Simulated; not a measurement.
# Dielectric response of BaF2 (111) films

Wanted: ε of fluorite BaF2 (111) by finite fields on slabs, and the band edges against the vacuum where run.

Main program and level: unnamed code; plane-wave DFT, PBE, built-in PAW, in the first sound run; inputs show where later runs differ.

### 1. Starting point

The cell holds 6 atoms: 4 F and 2 Ba. Its edges and angles: a = 4.384 Å, b = 4.384 Å, c = 23.369 Å, α = 90.0°, β = 90.0°, γ = 120.0°. It derives from BaF2 (fluorite BaF2). Vacuum lies along c.

### 2. Relaxing the slab, 6 atoms, units 2

The structure is relaxed first, because levels and dipoles at a surface follow the positions of the outer atoms.

input.yaml

```yaml
crystal:
  lattice:
    - [4.38406204, 0.0, 0.0]
    - [-2.19203102, 3.7967091, 0.0]
    - [0.0, 0.0, 23.3693575035]
  atoms:
    - { symbol: F, position: [0.66666667, 0.33333333, 0.3851197021] }
    - { symbol: Ba, position: [0.33333333, 0.66666667, 0.4234131347] }
    - { symbol: F, position: [0.0, 0.0, 0.4617065674] }
    - { symbol: F, position: [0.33333333, 0.66666667, 0.5382934326] }
    - { symbol: Ba, position: [0.0, 0.0, 0.5765868653] }
    - { symbol: F, position: [0.66666667, 0.33333333, 0.6148802979] }
kpoints:
  mp_grid: { grid: [6, 6, 1] }
hamiltonian:
  xc: pbe
scf:
  occupations: { method: fixed }
  convergence: { dr2_threshold: 1.0e-09 }
efield:
  axis: 3
  dipole_correction: true
  ramp_position: 0.97
  ramp_width: 0.06
relax:
  f_tol: 0.003
  max_steps: 100
output:
  eigenvalues: true
  write_potential: true
  write_density: true
  volumetric_format: npy
```

On the command line:

```sh
dft run input.yaml --threads 4 --pin off --max-ram 8192MiB --backend cpu --events-out ev --progress --plain --runs-dir out
```

Numbers of over 12 decimals in the logs are rounded to 6 here.

Output:

```text
Engine: dft, aarch64-unknown-linux-gnu
Pseudopotentials: kind: paw
Pseudopotential: F, paw, valence charge 7, recommended cutoff 420 eV (normal), F.paw
Pseudopotential: Ba, paw, valence charge 10, recommended cutoff 420 eV (normal), Ba.paw
Functional definition: PBE
  parameter kappa = 0.804
  parameter beta = 0.066725
  exchange = pbe_x(kappa = kappa, mu = beta*pi^2/3)
  correlation = pbe_c(beta = beta)
Crystal: 6 atoms, lattice volume = 388.983 Å³
Basis set: ecut = 420 eV, 7693 PW (Γ), exchange–correlation on 60×60×320 points (8 copies of the dense FFT grid, shifted against one another)
Bands: 30, of which v1, the nominal top of the filled ones, is band 24 counted from 1 (23 counted from 0)
Symmetry: 6 space group operations
k-points: 7 of 36 (time reversal used)
Non-local potential: F, projectors of the file, l = 0: 2, l = 1: 2, l = 2: 1
Non-local potential: Ba, projectors of the file, l = 0: 3, l = 1: 2, l = 2: 2, l = 3: 2
PAW form: soft (Blöchl's): semilocal exchange-correlation on the pseudo side does not see the compensation charge
PAW one-centre angular grid: F, 110 points (default); XC on 64 Gauss nodes
PAW one-centre angular grid: Ba, 194 points (default); XC on 64 Gauss nodes
Initial density: superposition of atomic densities (neutral atoms: chi_scale 0, normalization atom), corrected by the library's trained network
Initial wavefunctions: pseudopotential atomic-orbital guess
Functional: x = pbe(κ = 0.804, μ = 0.219515), c = pbe(β = 0.066725)
SCF iter   1: F=—  HF=-15144.249345 eV  |F-HF|=—  |Δ(HF+E_count)|=         —  Δρ=6.40e-4  dr2=2.25e-3  ethr=1.77e-3  p=0.000 e·Å  D=2.46e-14 V/Å  ΔV_dip=-0.00 eV  dr2_dipole=3.34e-10  V_vac-E_F(+/−)=7.46/7.46 eV  ⟨swp⟩=5.6  Hψ=949  notcnv=0  defer=22
efield: sawtooth ramp at fractional position 0.9700 (set: `efield.ramp_position`, or a place that a band, a saddle search or an elastic batch's reference lends), width 0.0600; the density the first Hamiltonian is built on has a dipole p = 0.000 e·Å; the dipole correction subtracts the counter field D = 2.46e-14 V/Å, which shifts the + side's vacuum level by -0.00 eV against the − side's; the planar-averaged density in the ramp window peaks in size at 3.8e-6 e/Å³
preconditioner: auto → Resta (q_TF=auto, 1.925 Å⁻¹)  ε∞=1.8  [insulator: Δε(μ)=6.215 eV  Ē_g=14.155 eV  n_scr=56 (ndim 8)  ℏωp=12.5 eV  f_vac=0.677  ε∞_Penn≈1.8  vacuum switching on, ρ_ref=1.5e-2 e/Å³]
SCF iter   2: F=—  HF=-15144.251693 eV  |F-HF|=—  |Δ(HF+E_count)|=   2.35e-3  Δρ=5.61e-4  dr2=8.14e-4  ethr=4.69e-6  p=-0.000 e·Å  D=-5.06e-6 V/Å  ΔV_dip=0.00 eV  dr2_dipole=3.44e-10  V_vac-E_F(+/−)=7.48/7.48 eV  ⟨swp⟩=4.1  Hψ=526  notcnv=0  defer=27
density mixer auto → msr1: gapped (density of states about μ 0.00 of a free-electron gas's, 56 screened modes)
SCF iter   3: F=—  HF=-15144.251819 eV  |F-HF|=—  |Δ(HF+E_count)|=   1.26e-4  Δρ=1.26e-4  dr2=8.35e-5  ethr=1.70e-6  p=-0.000 e·Å  D=-1.30e-6 V/Å  ΔV_dip=0.00 eV  dr2_dipole=2.31e-11  V_vac-E_F(+/−)=7.50/7.50 eV  ⟨swp⟩=2.1  Hψ=373  notcnv=0  defer=27
SCF iter   4: F=—  HF=-15144.252096 eV  |F-HF|=—  |Δ(HF+E_count)|=   2.77e-4  Δρ=5.57e-5  dr2=1.41e-5  ethr=1.74e-7  p=0.000 e·Å  D=1.19e-6 V/Å  ΔV_dip=-0.00 eV  dr2_dipole=1.51e-11  V_vac-E_F(+/−)=7.51/7.51 eV  ⟨swp⟩=2.7  Hψ=325  notcnv=0  defer=27
SCF iter   5: F=—  HF=-15144.252131 eV  |F-HF|=—  |Δ(HF+E_count)|=   3.57e-5  Δρ=1.03e-5  dr2=3.88e-7  ethr=2.93e-8  p=-0.000 e·Å  D=-6.00e-7 V/Å  ΔV_dip=0.00 eV  dr2_dipole=1.51e-12  V_vac-E_F(+/−)=7.52/7.52 eV  ⟨swp⟩=2.6  Hψ=347  notcnv=0  defer=27
SCF iter   6: F=—  HF=-15144.252261 eV  |F-HF|=—  |Δ(HF+E_count)|=   1.29e-4  Δρ=1.03e-5  dr2=2.73e-7  ethr=8.09e-10  p=0.000 e·Å  D=3.87e-7 V/Å  ΔV_dip=-0.00 eV  dr2_dipole=1.49e-12  V_vac-E_F(+/−)=7.52/7.52 eV  ⟨swp⟩=2.0  Hψ=350  notcnv=0  defer=26
SCF iter   7: F=—  HF=-15144.252261 eV  |F-HF|=—  |Δ(HF+E_count)|=   5.72e-8  Δρ=1.21e-6  dr2=4.53e-9  ethr=5.69e-10  p=-0.000 e·Å  D=-3.99e-8 V/Å  ΔV_dip=0.00 eV  dr2_dipole=5.04e-14  V_vac-E_F(+/−)=7.52/7.52 eV  ⟨swp⟩=2.0  Hψ=342  notcnv=0  defer=26
iter 8 did not close the SCF: its close was put off until two iterations running show no level that it waits for move by more than its bar (scf_convergence_deferred on its scf_iter line)
SCF iter   8: F=-15144.252261 eV  HF=-15144.252261 eV  |F-HF|=2.61e-9  |Δ(HF+E_count)|=   1.21e-8  Δρ=2.89e-7  dr2=2.92e-10  ethr=2.08e-12  p=-0.000 e·Å  D=-2.31e-7 V/Å  ΔV_dip=0.00 eV  dr2_dipole=4.34e-13  V_vac-E_F(+/−)=7.52/7.52 eV  ⟨swp⟩=23.7  Hψ=2158  notcnv=0
iter 9 did not close the SCF: its close was put off until two iterations running show no level that it waits for move by more than its bar (scf_convergence_deferred on its scf_iter line)
SCF iter   9: F=-15144.252261 eV  HF=-15144.252261 eV  |F-HF|=1.82e-12  |Δ(HF+E_count)|=   2.72e-9  Δρ=5.54e-8  dr2=9.97e-12  ethr=1.00e-12  p=0.000 e·Å  D=5.51e-8 V/Å  ΔV_dip=-0.00 eV  dr2_dipole=4.49e-14  V_vac-E_F(+/−)=7.52/7.52 eV  ⟨swp⟩=6.7  Hψ=1258  notcnv=0
iter 10 did not close the SCF: its close was put off until two iterations running show no level that it waits for move by more than its bar (scf_convergence_deferred on its scf_iter line)
SCF iter  10: F=-15144.252261 eV  HF=-15144.252261 eV  |F-HF|=9.09e-12  |Δ(HF+E_count)|=  3.27e-11  Δρ=6.42e-8  dr2=1.06e-11  ethr=1.00e-12  p=-0.000 e·Å  D=-8.11e-8 V/Å  ΔV_dip=0.00 eV  dr2_dipole=1.02e-13  V_vac-E_F(+/−)=7.52/7.52 eV  ⟨swp⟩=5.7  Hψ=1106  notcnv=0
SCF iter  11: F=-15144.252261 eV  HF=-15144.252261 eV  |F-HF|=2.55e-11  |Δ(HF+E_count)|=  3.64e-12  Δρ=4.53e-9  dr2=5.92e-14  ethr=1.00e-12  p=-0.000 e·Å  D=-5.21e-9 V/Å  ΔV_dip=0.00 eV  dr2_dipole=2.52e-16  V_vac-E_F(+/−)=7.52/7.52 eV  ⟨swp⟩=5.6  Hψ=1008  notcnv=0
SCF 1 converged in 11 iterations: F = -15144.252261 eV  dr2 = 5.92e-14
  greatest PAW one-centre occupation: 0.955 electrons in one spin orbital (limit 2), on the Ba atom at site 1 (counted from 0), in its partial waves of l = 0
relax step   1: F+E_penalty+E_count = -15144.25226057 eV  Δ(F+E_penalty+E_count) = +0.000e0 eV  max|allowed force component| = 2.327e-1 eV/Å  Δτ_max = 0.0000 Å  (11 SCF iters, accepted)
Initial density: handed on by an earlier stage of this run
Initial wavefunctions: those handed on with the density
iter 1 solved again at ethr=1.10e-3 eV; its pass at ethr=3.10e-3 eV (dr2=5.27e-1 eV) is discarded
SCF iter   1: F=—  HF=-15144.250100 eV  |F-HF|=—  |Δ(HF+E_count)|=         —  Δρ=6.33e-3  dr2=5.23e-1  ethr=1.10e-3  p=-0.000 e·Å  D=-5.21e-9 V/Å  ΔV_dip=0.00 eV  dr2_dipole=9.13e-12  V_vac-E_F(+/−)=7.56/7.56 eV  ⟨swp⟩=1.0  Hψ=865  notcnv=0  defer=21
[...]
SCF iter   6: F=—  HF=-15144.269273 eV  |F-HF|=—  |Δ(HF+E_count)|=   1.87e-5  Δρ=3.13e-5  dr2=1.52e-6  ethr=1.07e-7  p=-0.000 e·Å  D=-3.60e-8 V/Å  ΔV_dip=0.00 eV  dr2_dipole=9.53e-15  V_vac-E_F(+/−)=7.27/7.27 eV  ⟨swp⟩=2.6  Hψ=334  notcnv=0  defer=27  κ⁻¹=1.7e-5(r=5)
SCF iter   7: F=—  HF=-15144.269408 eV  |F-HF|=—  |Δ(HF+E_count)|=   1.35e-4  Δρ=1.29e-5  dr2=3.27e-7  ethr=3.16e-9  p=-0.000 e·Å  D=-6.46e-8 V/Å  ΔV_dip=0.00 eV  dr2_dipole=3.24e-15  V_vac-E_F(+/−)=7.27/7.27 eV  ⟨swp⟩=2.1  Hψ=314  notcnv=0  defer=23  κ⁻¹=5.9e-6(r=6)
SCF iter   8: F=—  HF=-15144.269408 eV  |F-HF|=—  |Δ(HF+E_count)|=   1.85e-7  Δρ=2.62e-6  dr2=2.14e-8  ethr=6.82e-10  p=-0.000 e·Å  D=-9.45e-8 V/Å  ΔV_dip=0.00 eV  dr2_dipole=6.14e-15  V_vac-E_F(+/−)=7.27/7.27 eV  ⟨swp⟩=2.1  Hψ=304  notcnv=0  defer=23  κ⁻¹=6.1e-8(r=7)
SCF iter   9: F=—  HF=-15144.269408 eV  |F-HF|=—  |Δ(HF+E_count)|=   1.04e-8  Δρ=1.10e-6  dr2=4.32e-9  ethr=4.46e-11  p=-0.000 e·Å  D=-5.91e-8 V/Å  ΔV_dip=0.00 eV  dr2_dipole=5.49e-15  V_vac-E_F(+/−)=7.27/7.27 eV  ⟨swp⟩=2.0  Hψ=342  notcnv=0  defer=23  κ⁻¹=1.3e-8(r=8)
SCF iter  10: F=-15144.269408 eV  HF=-15144.269408 eV  |F-HF|=1.13e-10  |Δ(HF+E_count)|=  2.96e-10  Δρ=1.18e-7  dr2=1.99e-11  ethr=2.08e-12  p=-0.000 e·Å  D=-8.55e-8 V/Å  ΔV_dip=0.00 eV  dr2_dipole=4.69e-14  V_vac-E_F(+/−)=7.27/7.27 eV  ⟨swp⟩=16.6  Hψ=1610  notcnv=0
SCF 3 converged in 10 iterations: F = -15144.269408 eV  dr2 = 1.99e-11
relax step   3: F+E_penalty+E_count = -15144.26940823 eV  Δ(F+E_penalty+E_count) = -1.715e-2 eV  max|allowed force component| = 5.780e-2 eV/Å  Δτ_max = 0.0608 Å  (10 SCF iters, accepted)
[...]
relax step   4: F+E_penalty+E_count = -15144.27035415 eV  Δ(F+E_penalty+E_count) = -9.459e-4 eV  max|allowed force component| = 1.859e-2 eV/Å  Δτ_max = 0.0084 Å  (7 SCF iters, accepted)
SCF iter   1: F=—  HF=-15144.270371 eV  |F-HF|=—  |Δ(HF+E_count)|=         —  Δρ=1.43e-4  dr2=1.31e-4  ethr=3.10e-6  p=0.000 e·Å  D=2.12e-8 V/Å  ΔV_dip=-0.00 eV  dr2_dipole=2.07e-13  V_vac-E_F(+/−)=7.30/7.30 eV  ⟨swp⟩=3.0  Hψ=434  notcnv=0  defer=27
efield: sawtooth ramp at fractional position 0.9700 (set: `efield.ramp_position`, or a place that a band, a saddle search or an elastic batch's reference lends), width 0.0600; the density the first Hamiltonian is built on has a dipole p = 0.000 e·Å; the dipole correction subtracts the counter field D = 2.12e-8 V/Å, which shifts the + side's vacuum level by -0.00 eV against the − side's; the planar-averaged density in the ramp window peaks in size at 2.9e-7 e/Å³
preconditioner: auto → Resta (q_TF=auto, 1.925 Å⁻¹)  ε∞=1.8  [insulator: Δε(μ)=6.150 eV  Ē_g=14.081 eV  n_scr=56 (ndim 8)  ℏωp=12.5 eV  f_vac=0.678  ε∞_Penn≈1.8  vacuum switching on, ρ_ref=1.4e-2 e/Å³]
SCF iter   2: F=—  HF=-15144.270330 eV  |F-HF|=—  |Δ(HF+E_count)|=   4.11e-5  Δρ=6.21e-5  dr2=2.39e-5  ethr=2.74e-7  p=-0.000 e·Å  D=-1.12e-7 V/Å  ΔV_dip=0.00 eV  dr2_dipole=5.12e-17  V_vac-E_F(+/−)=7.30/7.30 eV  ⟨swp⟩=2.0  Hψ=327  notcnv=0  defer=27  κ⁻¹=1.0e0(r=1)
density mixer auto → broyden: gapped, where msr1 would fit the directions that read negative (density of states about μ 0.00 of a free-electron gas's, 56 screened modes)
SCF iter   3: F=—  HF=-15144.270330 eV  |F-HF|=—  |Δ(HF+E_count)|=   5.15e-8  Δρ=2.07e-5  dr2=9.67e-7  ethr=4.98e-8  p=-0.000 e·Å  D=-1.18e-7 V/Å  ΔV_dip=0.00 eV  dr2_dipole=8.37e-16  V_vac-E_F(+/−)=7.31/7.31 eV  ⟨swp⟩=2.3  Hψ=336  notcnv=0  defer=12  κ⁻¹=3.4e-2(r=2)
SCF iter   4: F=—  HF=-15144.270460 eV  |F-HF|=—  |Δ(HF+E_count)|=   1.30e-4  Δρ=9.54e-6  dr2=1.98e-7  ethr=2.01e-9  p=-0.000 e·Å  D=-1.08e-7 V/Å  ΔV_dip=0.00 eV  dr2_dipole=1.76e-14  V_vac-E_F(+/−)=7.31/7.31 eV  ⟨swp⟩=2.1  Hψ=333  notcnv=0  defer=8  κ⁻¹=1.0e-2(r=3)
SCF iter   5: F=—  HF=-15144.270460 eV  |F-HF|=—  |Δ(HF+E_count)|=   2.30e-8  Δρ=2.37e-6  dr2=1.44e-8  ethr=4.13e-10  p=-0.000 e·Å  D=-6.78e-8 V/Å  ΔV_dip=0.00 eV  dr2_dipole=5.30e-15  V_vac-E_F(+/−)=7.31/7.31 eV  ⟨swp⟩=2.7  Hψ=335  notcnv=0  defer=8  κ⁻¹=6.3e-4(r=4)
SCF iter   6: F=-15144.270460 eV  HF=-15144.270460 eV  |F-HF|=6.64e-10  |Δ(HF+E_count)|=   8.24e-9  Δρ=6.94e-7  dr2=6.47e-10  ethr=2.08e-12  p=-0.000 e·Å  D=-9.35e-8 V/Å  ΔV_dip=0.00 eV  dr2_dipole=6.50e-14  V_vac-E_F(+/−)=7.31/7.31 eV  ⟨swp⟩=11.0  Hψ=1531  notcnv=0
SCF 5 converged in 6 iterations: F = -15144.270460 eV  dr2 = 6.47e-10
relax step   5: F+E_penalty+E_count = -15144.27045964 eV  Δ(F+E_penalty+E_count) = -1.055e-4 eV  max|allowed force component| = 3.601e-4 eV/Å  Δτ_max = 0.0043 Å  (6 SCF iters, accepted)
WARN: The output density's exchange-correlation potential varies sharply where the density is thin. Do not read a vacuum level from v_tot or v_xc, or from such a field of the output density. On a cell that repeats whose density bears no net charge and no dipole along the vacuum's axis use v_es (v_loc + v_h of the components); under efield.dipole_correction with no amplitude use v_es + v_field, which holds any externa [...]
SCF converged after 6 iterations
Stability not checked: this state was not tested for a lower state beside it, because the mixer in use, unlike msr1, does not test its closes by its own steps (another_mixer; see scf.mixing.algorithm and scf.lower_state_search)
Free energy (F): -15144.270460 eV
Harris-Foulkes:  -15144.270460 eV  (|F-HF|=6.64e-10)
Internal energy: -15144.270460 eV  (E = F + TS)
E sigma→0 (E₀):  -15144.270460 eV
Fermi energy:    -4.050101 eV
Dipole field:    D = 0.000000 V/Å  (p = 0.000000 e·Å, saw-weighted, corrected)
Work function:   Φ+ = 7.3085 eV   Φ− = 7.3085 eV
Levels:          The Fermi level and band energies are counted from a zero that moves with the ramp; work functions are not
--- Per-component energies (eV) ---
  E_band       = -552.237461
  E_kinetic    = 1164.715993
  E_local      = -27920.205375  (includes V_loc(G=0)·N_el)
  E_nonlocal   = 406.759900
  E_hartree    = 13408.155604
  E_xc         = -659.199829
  E_vxc        = -685.032941  (∫ρ·V_xc dr)
  E_paw        = -11252.853193  (= ΣΔE_a)
  E_vpaw       = -334.795361  (= ΣTr[D̂ρ^β])
  E_aug_tail   = 0.008228  (compensation charges beyond the density's cutoff)
  E_efield     = 0.000000  (sawtooth field / dipole correction)
  E_vefield    = 0.000000  (∫n·V_field dr)
  E_ewald      = 9708.348212
  E_smearing   = -0.000000  (= −TS)
  E_closure    = -0.000000  (closes the sum)
  Σ components = -15144.270460   (vs F -15144.270460, Δ=0.00e0)
--- Forces (eV/Å), atoms counted from 1 ---
  atom   1  F      0.00000000     0.00000000     0.00035983
  atom   2  Ba    -0.00000000    -0.00000000    -0.00034291
  atom   3  F     -0.00000000    -0.00000000     0.00005084
  atom   4  F      0.00000000     0.00000000    -0.00005177
  atom   5  Ba     0.00000000     0.00000000     0.00034386
  atom   6  F     -0.00000000    -0.00000000    -0.00036020
  max |Σ_I F_I| component: 3.54e-7 eV/Å
--- Band table (eV; the first three rows and the last of 7) ---
  k-point 0: bands = [... 20 lower, -4.1496, -4.1496, -4.1297, -4.1297, 2.0961, 2.4247, 3.3252, 3.9789, ... 2 higher]
  k-point 1: bands = [... 20 lower, -4.2037, -4.1439, -4.1047, -4.0803, 2.4518, 2.6849, 3.6327, 3.9788, ... 2 higher]
  k-point 2: bands = [... 20 lower, -4.2355, -4.1394, -4.1344, -4.0826, 3.2159, 3.2903, 3.6539, 4.3294, ... 2 higher]
  k-point 6: bands = [... 20 lower, -4.2317, -4.1696, -4.1696, -4.1661, 3.6834, 3.8680, 3.8680, 4.4390, ... 2 higher]
--- Relaxed structure (5 steps of the walk, 4 accepted, 0 SCFs on fresh bases) ---
  F+E_penalty+E_count = -15144.27045964 eV   max|allowed force component| = 3.601e-4 eV/Å
  atoms:
    - { symbol: F, position: [0.666667, 0.333333, 0.387486] }
    - { symbol: Ba, position: [0.333333, 0.666667, 0.423240] }
    - { symbol: F, position: [0, 0, 0.463869] }
    - { symbol: F, position: [0.333333, 0.666667, 0.536131] }
    - { symbol: Ba, position: [0, 0, 0.576760] }
    - { symbol: F, position: [0.666667, 0.333333, 0.612514] }
```

Run time: 15 s. Hardware: 4 threads of Arm Neoverse V1, shared host; peak memory 0.67 GiB; 58 s of CPU time.

Relaxation path:

```
step  energy less that of the first step (eV)  largest force component (eV/Å)
   1                                   0.0000                          0.2327
   2                                   0.2080                          1.2495
   3                                  -0.0171                          0.0578
   4                                  -0.0181                          0.0186
   5                                  -0.0182                          0.0004
```

Relaxation step 2 was tried and not accepted.

The run keeps the 6 symmetry operations that it works with, so distortions that break them were not tested.

The atoms that moved most (Å):

```
atom     dx     dy      dz  length
  F1  0.000  0.000   0.055   0.055
  F6  0.000  0.000  -0.055   0.055
  F4  0.000  0.000  -0.051   0.051
  F3  0.000  0.000   0.051   0.051
```

The relaxed structure:

```xyz
6
Lattice="4.3841 0.0000 0.0000 -2.1920 3.7967 0.0000 0.0000 0.0000 23.3694" Properties=species:S:1:pos:R:3
F     2.1920    1.2656    9.0553
Ba    0.0000    2.5311    9.8908
F     0.0000    0.0000   10.8403
F     0.0000    2.5311   12.5290
Ba    0.0000    0.0000   13.4785
F     2.1920    1.2656   14.3141
```

Numbers from this step:

| Quantity | Value |
| --- | --- |
| gap on the k-mesh | 6.146 eV |
| dipole along the normal | 3.28e-7 e·Å |
| ionisation energy, upper face | 7.308 eV |
| electron affinity, upper face | 1.162 eV |

Running mean over 3.58 Å of the planar mean; the ramp of the sawtooth is left out. The electron's electrostatic potential energy less the highest filled level by z:

```
z (Å)  electron's electrostatic potential energy less the highest filled level (eV)
  3.0                                                                          7.31
  3.5                                                                          7.31
  4.0                                                                          7.31
  4.5                                                                          7.31
  5.0                                                                          7.31
  5.5                                                                          7.31
  6.0                                                                          7.29
  6.5                                                                          7.23
  7.0                                                                          6.83
  7.5                                                                          5.67
  8.0                                                                          4.18
  8.5                                                                          2.74
  9.0                                                                          1.44
  9.5                                                                         0.681
 10.0                                                                         0.550
 10.5                                                                         0.487
 11.0                                                                         0.490
 11.5                                                                         0.582
 12.0                                                                         0.563
 12.5                                                                         0.477
 13.0                                                                         0.505
 13.5                                                                         0.557
 14.0                                                                         0.810
 14.5                                                                          1.74
 15.0                                                                          3.11
 15.5                                                                          4.57
 16.0                                                                          6.04
 16.5                                                                          7.01
 17.0                                                                          7.26
 17.5                                                                          7.30
 18.0                                                                          7.31
 18.5                                                                          7.31
 19.0                                                                          7.31
 19.5                                                                          7.31
 20.0                                                                          7.31
```

The relaxation took 5 steps and lowered the energy by 0.018 eV; the largest force on the free atoms ends at 3.6e-4 eV/Å.

The gap is 6.15 eV, with the valence edge 7.31 eV and the conduction edge 1.16 eV under the upper vacuum level.

(Continued in part 2 of 5.)

[Logs are printed without paths, hosts, clocks, repeated set-up lines and the standing remarks that a program may print on its own settings, such as how far it seeks lower states.]

[Hosts, paths, dates, database ids (printed as entryN), source tags and the programs' standing remarks are cut or masked in the printed files.]

[Maps of the electrostatic potential energy from the program leave out the sawtooth potential of an applied field or a dipole correction, so their vacuum need not be flat; planar profiles and work functions include it.]
